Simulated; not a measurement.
# Simulated STM of Rh(110)-(2x1)-Te, shortbridge site, part 2 of 4

Wanted: filled- and empty-state images of Rh(110)-(2x1)-Te, shortbridge site.

Plane-wave DFT, PBEsol, built-in PAW (the session's first sound run).

So far, work function, upper face (eV): step 2 (relaxation) 4.67.

## (3) Band densities for the images

This step: plane-wave DFT, PBEsol, built-in PAW; Tersoff-Hamann images.

In the Tersoff-Hamann model the current follows the density of the states between the Fermi level and the bias, at the tip's place. That density is a faint tail, so the mesh is dense, empty bands are added and converged tightly, and narrow windows give the spectrum.

File input.yaml:

```yaml
crystal:
  lattice:
    - [3.8, 0.0, 0.0]
    - [0.0, 5.374011537, 0.0]
    - [0.0, 0.0, 24.8936543688]
  atoms:
    - { symbol: Rh, position: [0.0, 0.0, 0.3414524792] }
    - { symbol: Rh, position: [0.0, 0.5, 0.3414524792] }
    - { symbol: Rh, position: [0.5, 0.25, 0.3954221722] }
    - { symbol: Rh, position: [0.5, 0.75, 0.3954221722] }
    - { symbol: Rh, position: [0.0, 0.0011617808, 0.4469916779] }
    - { symbol: Rh, position: [0.0, 0.4988382192, 0.4469916779] }
    - { symbol: Rh, position: [0.5, 0.25, 0.5024130766] }
    - { symbol: Rh, position: [0.5, 0.75, 0.5037974931] }
    - { symbol: Rh, position: [0.0, -0.0083952157, 0.5524673251] }
    - { symbol: Rh, position: [0.0, 0.5083952157, 0.5524673251] }
    - { symbol: Te, position: [0.0, 0.25, 0.6358844003] }
kpoints:
  mp_grid: { grid: [16, 12, 1] }
hamiltonian:
  xc: pbesol
scf:
  occupations: { method: fermi_dirac, width: 0.05 }
  convergence: { dr2_threshold: 1.0e-09 }
  n_extra_bands: 23
efield:
  axis: 3
  dipole_correction: true
  ramp_position: 0.97
  ramp_width: 0.06
output:
  band_densities:
    - { e_range: [-0.1, 0] }
    - { e_range: [-0.5, 0] }
    - { e_range: [-1.0, 0] }
    - { e_range: [0, 0.1] }
    - { e_range: [0, 0.5] }
    - { e_range: [0, 1.0] }
    - { e_range: [-2.0, -1.8] }
    - { e_range: [-1.8, -1.6] }
    - { e_range: [-1.6, -1.4] }
    - { e_range: [-1.4, -1.2] }
    - { e_range: [-1.2, -1.0] }
    - { e_range: [-1.0, -0.8] }
    - { e_range: [-0.8, -0.6] }
    - { e_range: [-0.6, -0.4] }
    - { e_range: [-0.4, -0.2] }
    - { e_range: [-0.2, 0.0] }
    - { e_range: [0.0, 0.2] }
    - { e_range: [0.2, 0.4] }
    - { e_range: [0.4, 0.6] }
    - { e_range: [0.6, 0.8] }
    - { e_range: [0.8, 1.0] }
    - { e_range: [1.0, 1.2] }
    - { e_range: [1.2, 1.4] }
    - { e_range: [1.4, 1.6] }
    - { e_range: [1.6, 1.8] }
    - { e_range: [1.8, 2.0] }
  band_residual_tolerance: 0.0001
  dos: { projected: true, e_range: [-5, 4] }
  write_potential: true
  write_density: true
  volumetric_format: npy
```

Launch:

```bash
> dft run input.yaml --threads 4 --pin off --max-ram 6144MiB --backend cpu --events-out ev --progress --plain --runs-dir out
```

Numbers of over 12 decimals in the logs are rounded to 6 here.

The program printed:

```text
[...]
Crystal: 11 atoms, lattice volume = 508.359 Å³
Basis set: ecut = 420 eV, 9859 PW (Γ)
Bands: 116, of which v1, the nominal top of the filled ones, is band 93 counted from 1 (92 counted from 0)
Symmetry: 4 space group operations
[...]
k-points: 63 of 192
[...]
SCF iter   1: F=—  HF=-70283.369459 eV  |F-HF|=—  |Δ(HF+E_count)|=         —  Δρ=1.28e-2  dr2=7.09e0  ethr=1.77e-3  p=0.044 e·Å  D=1.57e-2 V/Å  ΔV_dip=-0.39 eV  dr2_dipole=2.52e0  V_vac-E_F(+/−)=4.16/4.55 eV  ⟨swp⟩=8.3  Hψ=33174  notcnv=0  defer=239
[...]
SCF iter  12: F=-70283.204592 eV  HF=-70283.204592 eV  |F-HF|=1.28e-9  |Δ(HF+E_count)|=   1.31e-8  Δρ=1.70e-7  dr2=2.84e-10  ethr=1.00e-12  p=0.009 e·Å  D=3.21e-3 V/Å  ΔV_dip=-0.08 eV  dr2_dipole=9.36e-12  V_vac-E_F(+/−)=4.66/4.74 eV  ⟨swp⟩=19.6  Hψ=27779  notcnv=0
SCF 1 converged in 12 iterations: F = -70283.204592 eV  dr2 = 2.84e-10
[...]
SCF converged after 12 iterations
Free energy (F): -70283.204592 eV
[...]
Internal energy: -70283.070013 eV  (E = F + TS)
E sigma→0 (E₀):  -70283.137302 eV
Entropy (-TS):   -0.134579 eV (-12.234 meV/atom)
Fermi energy:    3.403407 eV
Dipole field:    D = 0.003202 V/Å  (p = 0.008997 e·Å, saw-weighted, corrected)
Work function:   Φ+ = 4.6604 eV   Φ− = 4.7401 eV
[...]
--- Band table (eV; the first three rows and the last of 63) ---
  k-point 0: bands = [... 89 lower, 3.2103, 3.3576, 3.4133, 3.5688, 3.7453, 3.7973, 3.9999, 4.0306, ... 19 higher]
  k-point 1: bands = [... 89 lower, 3.1943, 3.3749, 3.4140, 3.5798, 3.7108, 3.8782, 3.9655, 4.0116, ... 19 higher]
  k-point 2: bands = [... 89 lower, 3.1578, 3.3969, 3.4314, 3.5643, 3.6538, 3.8208, 3.8581, 4.0427, ... 19 higher]
  k-point 62: bands = [... 89 lower, 2.4854, 2.6665, 2.7088, 2.9817, 3.0695, 3.2117, 3.2634, 3.4967, ... 19 higher]
--- Band densities, each state counted as filled ---
  window                                       electrons  max residual (eV)  cut levels
  e_range: [-0.1, 0]                            1.447917             3.7e-6           0
  e_range: [-0.5, 0]                            9.447917             3.7e-6           0
  e_range: [-1, 0]                             17.385417             3.7e-6           0
  e_range: [0, 0.1]                             1.593750             1.3e-5           0
  e_range: [0, 0.5]                             8.697917             3.6e-5           0
  e_range: [0, 1]                              15.614583             4.5e-5           0
  e_range: [-2, -1.8]                           2.656250             2.3e-6           0
  e_range: [-1.8, -1.6]                         2.614583             2.4e-6           0
  e_range: [-1.6, -1.4]                         3.000000             2.6e-6           0
  e_range: [-1.4, -1.2]                         3.177083             2.7e-6           0
  e_range: [-1.2, -1]                           3.125000             2.3e-6           0
  e_range: [-1, -0.8]                           3.302083             2.4e-6           0
  e_range: [-0.8, -0.6]                         3.177083             2.7e-6           0
  e_range: [-0.6, -0.4]                         3.416667             2.4e-6           0
  e_range: [-0.4, -0.2]                         4.270833             2.7e-6           0
  e_range: [-0.2, 0]                            3.218750             3.7e-6           0
  e_range: [0, 0.2]                             3.687500             2.7e-5           0
  e_range: [0.2, 0.4]                           3.614583             2.6e-5           0
  e_range: [0.4, 0.6]                           3.125000             4.5e-5           0
  e_range: [0.6, 0.8]                           3.625000             4.4e-5           0
  e_range: [0.8, 1]                             1.562500             3.0e-5           0
  e_range: [1, 1.2]                             0.927083             4.1e-5           0
  e_range: [1.2, 1.4]                           1.010417             2.7e-5           0
  e_range: [1.4, 1.6]                           0.614583             3.8e-5           0
  e_range: [1.6, 1.8]                           0.864583             3.4e-5           0
  e_range: [1.8, 2]                             0.385417             3.4e-5           0
```

Wall time 3.2 min (4 threads of Arm Neoverse V1, shared host); peak memory 3.9 GiB; 13 min of CPU time.

In the SCF lines HF is the Harris–Foulkes energy and dr2 the Hartree energy of the density residual, in eV; the loop may stop once dr2 is under the threshold and the program's other checks hold. Hψ counts applications of the Hamiltonian.

Numbers from this step:

| Property | Result |
| --- | --- |
| energy at zero smearing | -70283.1373 eV |
| work function, upper face | 4.660 eV |
| work function, lower face | 4.740 eV |
| dipole along the normal | 0.008997 e·Å |
| decay constant at -0.1 V | 1.222 Å⁻¹ |
| decay constant at -0.5 V | 1.274 Å⁻¹ |
| decay constant at -1 V | 1.292 Å⁻¹ |
| decay constant at +0.1 V | 1.163 Å⁻¹ |
| decay constant at +0.5 V | 1.164 Å⁻¹ |
| decay constant at +1 V | 1.150 Å⁻¹ |
| step between the vacuum levels | -0.07972 eV |

Tip height over the top atom over a1 and a2. Constant current at the density 1.683e-04 e/Å^3, sample bias +1 V.

Ten even steps from '0' (2.05 Å) to '9' (3.33 Å):
```
666666655555444455555666666
555554444333333333344445555
433333322221111112222333333
322222211100000000111222222
322222211100000000111222222
433333322221111112222333333
555554444333333333344445555
666666655555444455555666666
777777776666666666667777777
888888887777777777778888888
999999888888777788888899999
999999999888888888899999999
999999999988888888999999999
999999999988888888999999999
999999999888888888899999999
999999888888777788888899999
888888887777777777778888888
777777776666666666667777777
```
Columns: a1 from 0 to 0.963; rows upwards: a2 from 0 to 0.944.

Tip height over the top atom over a1 and a2. Constant current at the density 2.064e-07 e/Å^3, sample bias -0.1 V.

Ten even steps from '_' (4.18 Å) to '@' (4.69 Å):
```
++++++++++++==========------------==========++++++++++
========--------::::::::::::::::::::::::--------======
::::::::::::::..........________..........::::::::::::
::::::::........________________________........::::::
::::::::........________________________........::::::
::::::::::::::..........________..........::::::::::::
========--------::::::::::::::::::::::::--------======
++++++++++++==========------------==========++++++++++
****************++++++++++++++++++++++++**************
%%%%%%############********************############%%%%
@@@@%%%%%%%%%%%%########################%%%%%%%%%%%%@@
@@@@@@@@@@@@@@%%%%%%%%%%########%%%%%%%%%%@@@@@@@@@@@@
@@@@@@@@@@@@@@@@%%%%%%%%%%%%%%%%%%%%%%%%@@@@@@@@@@@@@@
@@@@@@@@@@@@@@@@%%%%%%%%%%%%%%%%%%%%%%%%@@@@@@@@@@@@@@
@@@@@@@@@@@@@@%%%%%%%%%%########%%%%%%%%%%@@@@@@@@@@@@
@@@@%%%%%%%%%%%%########################%%%%%%%%%%%%@@
%%%%%%############********************############%%%%
****************++++++++++++++++++++++++**************
```
Columns: a1 from 0 to 0.963; rows upwards: a2 from 0 to 0.944.

Tip height over the top atom over a1 and a2. Constant current at the density 4.464e-05 e/Å^3, sample bias -0.5 V.

Ten even steps from '_' (2.12 Å) to '@' (3.33 Å):
```
**************++++++++============++++++++************
++++++++++++======--------::::--------======++++++++++
========--------::::................::::--------======
------::::::::......________________......::::::::----
------::::::::......________________......::::::::----
========--------::::................::::--------======
++++++++++++======--------::::--------======++++++++++
**************++++++++============++++++++************
%%##############******++++++++++++******##############
%%%%%%%%%%%%%%########************########%%%%%%%%%%%%
@@@@@@@@@@%%%%%%%%####################%%%%%%%%@@@@@@@@
@@@@@@@@@@@@@@%%%%%%%%############%%%%%%%%@@@@@@@@@@@@
@@@@@@@@@@@@@@@@%%%%%%%%########%%%%%%%%@@@@@@@@@@@@@@
@@@@@@@@@@@@@@@@%%%%%%%%########%%%%%%%%@@@@@@@@@@@@@@
@@@@@@@@@@@@@@%%%%%%%%############%%%%%%%%@@@@@@@@@@@@
@@@@@@@@@@%%%%%%%%####################%%%%%%%%@@@@@@@@
%%%%%%%%%%%%%%########************########%%%%%%%%%%%%
%%##############******++++++++++++******##############
```
Columns: a1 from 0 to 0.963; rows upwards: a2 from 0 to 0.944.

Tip height over the top atom over a1 and a2. Constant current at the density 8.131e-05 e/Å^3, sample bias -1 V.

Ten even steps from '0' (2.07 Å) to '9' (3.31 Å):
```
666666655555444455555666666
555554444333333333344445555
333333322221111112222333333
222222111000000000011122222
222222111000000000011122222
333333322221111112222333333
555554444333333333344445555
666666655555444455555666666
777777776666666666667777777
888888887777777777778888888
999999888888777788888899999
999999999888888888899999999
999999999988888888999999999
999999999988888888999999999
999999999888888888899999999
999999888888777788888899999
888888887777777777778888888
777777776666666666667777777
```
Columns: a1 from 0 to 0.963; rows upwards: a2 from 0 to 0.944.

Density over a1 and a2. Constant height 4.5 Å over the top atom, sample bias -0.1 V.

Ten even steps from '_' (1.06 × 1e-7 e/Å³) to '@' (3.38 × 1e-7 e/Å³):
```
------------::::::::::::::::::::::::::::::::----------
::::::::::::................................::::::::::
..............____________________________............
......____________________________________________....
......____________________________________________....
..............____________________________............
::::::::::::................................::::::::::
------------::::::::::::::::::::::::::::::::----------
++++++==========------------------------==========++++
************++++++====================++++++**********
%%%%%%########******++++++++++++++++******########%%%%
@@@@@@@@%%%%%%######****************######%%%%%%@@@@@@
@@@@@@@@@@@@%%%%########********########%%%%@@@@@@@@@@
@@@@@@@@@@@@%%%%########********########%%%%@@@@@@@@@@
@@@@@@@@%%%%%%######****************######%%%%%%@@@@@@
%%%%%%########******++++++++++++++++******########%%%%
************++++++====================++++++**********
++++++==========------------------------==========++++
```
Columns: a1 from 0 to 0.963; rows upwards: a2 from 0 to 0.944.

The local density of states 4 A over the top atom by energy, zero at the Fermi level; values in e/(Å³ eV):

| energy (eV) | mean over the cell | over Te (atom 11) |
| --- | --- | --- |
| -1.90 | 3.5e-6 | 7.8e-6 |
| -1.70 | 4.0e-6 | 9.9e-6 |
| -1.50 | 2.1e-6 | 5.3e-6 |
| -1.30 | 1.7e-6 | 4.1e-6 |
| -1.10 | 1.6e-6 | 3.8e-6 |
| -0.90 | 3.3e-6 | 6.5e-6 |
| -0.70 | 7.7e-6 | 1.5e-5 |
| -0.50 | 5.5e-6 | 1.0e-5 |
| -0.30 | 7.6e-6 | 1.6e-5 |
| -0.10 | 6.5e-6 | 1.3e-5 |
| -0.05 | 7.0e-6 | 1.3e-5 |
| 0.05 | 1.7e-5 | 3.5e-5 |
| 0.10 | 1.9e-5 | 3.6e-5 |
| 0.30 | 1.6e-5 | 3.2e-5 |
| 0.50 | 1.9e-5 | 3.8e-5 |
| 0.70 | 1.3e-5 | 2.3e-5 |
| 0.90 | 1.7e-5 | 2.5e-5 |
| 1.10 | 1.4e-5 | 2.4e-5 |
| 1.30 | 1.3e-5 | 2.9e-5 |
| 1.50 | 8.3e-6 | 1.9e-5 |
| 1.70 | 6.3e-5 | 1.0e-4 |
| 1.90 | 1.3e-5 | 2.7e-5 |

States from 0 to 1 eV. Planar mean of the window's density against height over the top atom:

| height over the top atom (Å) | planar mean of the window's density (e/Å³) |
| --- | --- |
| 1.50 | 0.00483 |
| 1.75 | 0.00283 |
| 2.00 | 0.00163 |
| 2.25 | 9.3e-4 |
| 2.50 | 5.2e-4 |
| 2.75 | 3.0e-4 |
| 3.00 | 1.7e-4 |
| 3.25 | 9.5e-5 |
| 3.50 | 5.4e-5 |
| 3.75 | 3.0e-5 |
| 4.00 | 1.7e-5 |
| 4.25 | 9.5e-6 |
| 4.50 | 5.4e-6 |
| 4.75 | 3.0e-6 |
| 5.00 | 1.7e-6 |
| 5.25 | 9.5e-7 |
| 5.50 | 5.4e-7 |
| 5.75 | 3.0e-7 |
| 6.00 | 1.7e-7 |
| 6.25 | 9.7e-8 |
| 6.50 | 5.5e-8 |
| 6.75 | 3.1e-8 |
| 7.00 | 1.7e-8 |
| 7.25 | 9.5e-9 |

Projected DOS per atom over height of the atomic layer and energy from the Fermi level. Layers: Rh2 Rh2 Rh2 Rh2 Rh2 Te from below.

Ten even steps from '_' (0.08 states/eV) to '@' (2.55 states/eV), each cell a mean:
```
____________
____________
____________
____________
..__________
____________
____......--
::::--------
********==::
%%**==**++::
@@**==##**--
%%++++++++--
##==++==++::
%%--==--++::
##======**--
@@**####**::
##**##****++
++**==++##==
**%%==**%%--
--++--++##--
::++==++==..
::**##++--__
```
Columns: height of the atomic layer (Å) from 8.5 to 15.8 (not evenly spaced); rows upwards: energy from the Fermi level (eV) from -4.97 to 3.92.

Band density in the cb plane at fractional x = 0.000, with atoms of Rh and Te within 0.2 Å of it.

Ten steps, logarithmic in the rise over the least value, from '0' (0.00 Å⁻³) to '9' (0.11 Å⁻³), each cell a mean:
```
24677885237887533468653111100000000000000000
23456764124666422366542100000000000000000000
12333332002333111233221000000000000000000000
12222221001221100122211000000000000000000000
12344543113454322355432100000000000000000000
23566775126777532467653111000000000000000000
24689996237888643468652211110000000000000000
24688885236887632567742222221000000000000000
13466653124665421346631222222100000000000000
12333321002332210123211212222100000000000000
11222210001222100112111112222100000000000000
12345432013554311234421222222100000000000000
23577664125777532457741222221100000000000000
24689996237888643578742222211000000000000000
```
Columns run along c (16.0 Å, from fractional 0.27 to 0.92 of the cell), rows up along b (5.4 Å). Atoms in or near the plane, at fractional coordinates: Rh at (0.34, 0.00), Rh at (0.34, 0.50), Rh at (0.45, 0.00), Rh at (0.45, 0.50), Rh at (0.55, 0.99), Rh at (0.55, 0.51), Te at (0.64, 0.25).

Band density in the cb plane at fractional x = 0.000, with atoms of Rh and Te within 0.2 Å of it.

Ten steps, logarithmic in the rise over the least value, from '0' (0.00 Å⁻³) to '9' (0.70 Å⁻³), each cell a mean:
```
24688885237888533578863211110000000000000000
13456753125666422467653110000000000000000000
12233431012333211233332100000000000000000000
11222221001222100122222100000000000000000000
12345542013444322355542110000000000000000000
23577874136777533477763211100000000000000000
24689986236888633578863222211000000000000000
23678885236888633578752233321000000000000000
12467653125666422456632233332100000000000000
12233321012333210123311222222100000000000000
11222221001221100122211122222100000000000000
12345542113544311245422222232100000000000000
13577775226777532567742233321100000000000000
24689996236888633688752223221000000000000000
```
Columns run along c (16.0 Å, from fractional 0.27 to 0.92 of the cell), rows up along b (5.4 Å). Atoms in or near the plane, at fractional coordinates: Rh at (0.34, 0.00), Rh at (0.34, 0.50), Rh at (0.45, 0.00), Rh at (0.45, 0.50), Rh at (0.55, 0.99), Rh at (0.55, 0.51), Te at (0.64, 0.25).

Band density in the cb plane at fractional x = 0.000, with atoms of Rh and Te within 0.2 Å of it.

Ten steps, logarithmic in the rise over the least value, from '0' (0.0 Å⁻³) to '9' (1.3 Å⁻³), each cell a mean:
```
13688985237888533578864221110000000000000000
13467764125666422477653210000000000000000000
12334432012333211234332100000000000000000000
11233321001222100122222100000000000000000000
12355553124555321356543110000000000000000000
13578875236877532478763211100000000000000000
23689986236887533579863222210000000000000000
13688985236888633688852233321000000000000000
12467764125666422456642223322100000000000000
12344432012333210233321222222100000000000000
12233321002222100122211122222100000000000000
12355543114555311345532222222100000000000000
13578875226877532577752233321100000000000000
13689986236897533689853222211000000000000000
```
Columns run along c (16.0 Å, from fractional 0.27 to 0.92 of the cell), rows up along b (5.4 Å). Atoms in or near the plane, at fractional coordinates: Rh at (0.34, 0.00), Rh at (0.34, 0.50), Rh at (0.45, 0.00), Rh at (0.45, 0.50), Rh at (0.55, 0.99), Rh at (0.55, 0.51), Te at (0.64, 0.25).

By hand: a state at energy E under a flat barrier decays with κ = 0.512 √(barrier in eV) Å⁻¹. For the window at +0.1 V the mean barrier is 4.66 − (+0.05) = 4.61 eV, so κ = 1.10 Å⁻¹ for states at the zone centre; the fit gives 1.16 Å⁻¹. It is larger, as for states with momentum along the surface, which decay faster.

Over the biases and setpoints the corrugation runs from 0.51 to 1.5 Å.

[end of part 2 of 4]

[Logs are printed without paths, hosts, clocks, repeated set-up lines and the standing remarks that a program may print on its own settings, such as how far it seeks lower states.]

[Hosts, paths, dates, database ids (printed as entryN), source tags and the programs' standing remarks are cut or masked in the printed files.]
